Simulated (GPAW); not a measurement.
Records of electronic-structure calculations.

**STM contrast on 1T-NiTe2 monolayer**

The cell holds 3 atoms: 2 Te and 1 Ni. Cell: a = 3.764 Å, b = 3.764 Å, c = 20.752 Å, α = 90.0°, β = 90.0°, γ = 120.0°. Vacuum lies along c.

- method: GPAW, PAW setups; slab in vacuum (and 1 further level or step)
- program: GPAW 26.7.0
- settings of one run: mode pw, cutoff 400 eV, PBE, k mesh (9, 9), fermi-dirac smearing, smearing width 0.05 eV, nbands 160, dipole on, probe 6.8 Å, height 3 Å, vac 9 Å, STM (-2, -1, 1.5) V
- cost: 3 runs, 10 min in all on 1 thread of Arm Neoverse V2, shared host (the runs of this entry)
- notes: This run has no spin polarisation, although Ni can carry a moment. The runs had no spin polarisation, so a magnetic state, which thin layers of d-metal atoms can have, wasn’t tested. The layer’s cell and atoms come from the relaxation; spin-orbit coupling and temperature are left out.
- work function, both faces: 4.46 eV
- dipole along the normal: -4.9e-4 e Å, near the numerical noise
- corrugation at -2 V: 0.516 Å
- corrugation at -1 V: 0.405 Å
- corrugation at 1.5 V: 0.485 Å

The corrugation at constant current is largest at -2 V, where the tip height varies by 0.52 Å over the cell. Negative sample bias images filled states, positive bias empty ones. The images are of Tersoff-Hamann type: an s-wave tip, no tip-sample forces, heights closer than in a microscope.

[Hosts, paths, dates, database ids (printed as entryN), source tags and the programs' standing remarks are cut or masked in the printed files.]
